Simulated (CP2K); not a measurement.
Consider 3-formylpyrrole at its PBE geometry (Å).

```xyz
12

O    -2.7629   -1.0731    0.1697
C    -2.0782   -0.0973   -0.1438
C    -0.6267   -0.0243   -0.0428
C     0.2076    1.0878   -0.3978
C     1.5112    0.7236   -0.1450
N     1.4914   -0.5715    0.3502
C     0.2129   -1.0390    0.4195
H    -2.5661    0.8277   -0.5410
H    -0.1230    2.0416   -0.7952
H     2.4464    1.2558   -0.2716
H     2.3143   -1.0984    0.6204
H    -0.0268   -2.0327    0.7776
```

Method: CP2K XAS_TDP, all-electron GAPW, PBEh(45%), aug-cc-pVDZ, TDA, no relativity.

Q: Where do the C K-edge lines lie, and how strong are they?

Leading lines: C2 281.60 eV, C3 281.62 eV, C4 281.80 eV, C5 282.74 eV and C7 281.85 eV. The leading line of an atom is its first one with 35 % of the strongest within 2.5 eV of its lowest line over the strength cut. 

The first six lines of each atom computed with a strength over 0.0015:

```csv
atom,energy (eV),states,"strength, one atom"
"C2 (bonded to C, O and H)",281.60,1,0.0631
,286.47,1,0.0155
,287.21,1,0.0032
,287.71,2,0.0038
,288.41,1,0.0104
,288.80,1,0.0040
C3 (bonded to 3 C),281.62,1,0.0155
,284.01,1,0.0334
,284.27,1,0.0082
,285.70,1,0.0020
,286.05,2,0.0033
,286.88,1,0.0058
C4 (bonded to 2 C and H),281.80,1,0.0484
,283.33,1,0.0025
,284.27,1,0.0076
,284.77,1,0.0034
,285.57,1,0.0036
,286.50,1,0.0016
"C5 (bonded to C, N and H)",282.74,1,0.0526
,284.72,1,0.0110
,285.66,1,0.0033
,286.41,1,0.0034
,286.65,1,0.0032
,287.07,1,0.0020
"C7 (bonded to C, N and H)",281.85,1,0.0508
,285.07,1,0.0084
,286.12,1,0.0057
,286.76,1,0.0023
,287.25,1,0.0085
,287.85,1,0.0140
```

Lines are vertical, at one geometry, with no vibrational structure. Without a correction of the core level, line positions, and the gaps between valence and Rydberg lines, follow the share of exact exchange. At this level such K lines come out 3 to 6 eV under measured ones. These values hold no scalar relativity, about 0.1 eV for C 1s. Rydberg lines, and the discretised continuum above threshold, depend on the basis and the box.

Measured cost: 1.9 min on 2 threads of Arm Neoverse V2, shared host (CP2K, core-level spectrum, PBEh(45%), all-electron, C5H5NO, 12 atoms, basis aug-cc-pVDZ).

[Banner, clock and machine lines of the logs are left out without a mark of their own.]

[Logs are printed without paths, hosts, clocks, repeated set-up lines and the standing remarks that a program may print on its own settings, such as how far it seeks lower states.]

[Hosts, paths, dates, database ids (printed as entryN), source tags and the programs' standing remarks are cut or masked in the printed files.]
